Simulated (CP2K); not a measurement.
Consider trifluoroacetonitrile at its PBE geometry (Å).

```xyz
6

N     2.1948    0.0051    0.0365
C     1.0337    0.0408   -0.0132
C    -0.4511    0.0063   -0.0126
F    -0.8966   -1.0232   -0.7717
F    -0.8975   -0.1952    1.2507
F    -0.9833    1.1662   -0.4897
```

Method: CP2K XAS_TDP, all-electron GAPW, PBEh(45%), aug-cc-pVDZ, TDA, GW2X-corrected core level, no relativity.

Q: Where do the N K-edge lines lie, and how strong are they?

Leading lines: N1 401.18 eV. The leading line of an atom is its first one with 35 % of the strongest within 2.5 eV of its lowest line over the strength cut. Core ionisation energies at this level: N1 408.19 eV.

The first six lines of each atom computed with a strength over 0.0015:

| atom | energy (eV) | states | strength, one atom | above the computed threshold |
| --- | --- | --- | --- | --- |
| N1 (bonded to C) | 401.18 | 1 | 0.0561 |  |
|  | 401.21 | 1 | 0.0559 |  |
|  | 406.04 | 1 | 0.0027 |  |
|  | 407.87 | 1 | 0.0028 |  |
|  | 407.90 | 1 | 0.0021 |  |
|  | 408.04 | 1 | 0.0118 |  |

Lines are vertical, at one geometry, with no vibrational structure. GW2X ionisation energies and lines can be off by 1 to 2 eV either way, and a good line position may hide errors that cancel. These values hold no scalar relativity, about 0.2 eV for N 1s. Rydberg lines, and the discretised continuum above threshold, depend on the basis and the box.

Run time: 13 s on 2 threads of Arm Neoverse V1, shared host (CP2K, core-level spectrum, PBEh(45%), all-electron, C2F3N, 6 atoms, basis aug-cc-pVDZ).

[Banner, clock and machine lines of the logs are left out without a mark of their own.]

[Logs are printed without paths, hosts, clocks, repeated set-up lines and the standing remarks that a program may print on its own settings, such as how far it seeks lower states.]

[Hosts, paths, dates, database ids (printed as entryN), source tags and the programs' standing remarks are cut or masked in the printed files.]
